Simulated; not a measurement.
Entries from a set of simulations; values are calculated unless marked as measured. Some values are withheld and marked by numbers in brackets.

**CsPbCl3 (model cell, started as cubic perovskite with Pb in the octahedra): from the cell to its phonons**

It takes space group Pm-3m (No. 221, cubic). Conventional cell: a = 5.520 Å, b = 5.520 Å, c = 5.520 Å, α = 90.00°, β = 90.00°, γ = 90.00°. Nearest to Cs lie 12 Cl at 3.90 Å. Pb has 6 Cl at 2.76 Å nearest. Cl has 2 Pb at 2.76 Å and 4 Cs at 3.90 Å nearest. Farther neighbours and most contacts between anions are not listed.

```xyz
5
Lattice="5.5204 0.0000 0.0000 0.0000 5.5204 0.0000 0.0000 0.0000 5.5204" Properties=species:S:1:pos:R:3 pbc="T T T"
Cs    0.0000    0.0000    0.0000
Pb    2.7602    2.7602    2.7602
Cl    2.7602    2.7602    0.0000
Cl    2.7602    0.0000    2.7602
Cl    0.0000    2.7602    2.7602
```

```yaml
method: DFT LDA, scalar-relativistic, plane waves, PAW; PAW set soft_1
program: unnamed code
settings_of_one_run: cutoff 420 eV, 10×10×10 k-mesh, 2×2×2 q-mesh, fixed occupations, PAW set soft 1
cost: 2 runs, 12 min in all on 4 threads of Intel Xeon Platinum 8259CL at 2.50GHz (Skylake/Cascade Lake), shared host (the runs of this entry)
notes: The program’s warnings: vibrations at or below zero. Spin-orbit coupling is left out, which can matter for the heavy elements here. The PAW files were made for PBE and serve the other functionals too. The starting cell was built on a prototype and not taken from a measurement, so the phase need not exist. These are harmonic frequencies at zero temperature: anharmonic shifts, linewidths and thermal expansion are left out.
space_group_within_0p01_a: Pm-3m
volume_per_atom: 33.6 Å³
gap_on_the_k_mesh: 1.54 eV
highest_optical_mode_at_the_zone_centre_no_lo_to_term: 164 cm⁻¹
top_of_the_zone_centre_spectrum_with_the_field: [1]
lowest_optical_zone_centre_mode: -27.6 cm⁻¹
mean_high_frequency_dielectric_constant: 4.37
largest_born_charge_third_of_the_trace: 4.02 e
lowest_mode_on_the_q_mesh_acoustic_modes_at_gamma_apart: -55.8 cm⁻¹
highest_frequency_on_the_path_or_at_a_solved_wavevector: 280 cm⁻¹
imaginary_modes_on_the_2x2x2_q_mesh: yes
```

**Question.** What are the withheld values?

[1] top of the zone-centre spectrum with the field (CsPbCl3 (model cell, started as cubic perovskite with Pb in the octahedra)): 250 cm⁻¹. With the macroscopic field of the longitudinal modes the top of the zone-centre spectrum lies at 250 cm⁻¹, against 164 cm⁻¹ without it.

[Logs are printed without paths, hosts, clocks, repeated set-up lines and the standing remarks that a program may print on its own settings, such as how far it seeks lower states.]

[Hosts, paths, dates, database ids (printed as entryN), source tags and the programs' standing remarks are cut or masked in the printed files.]
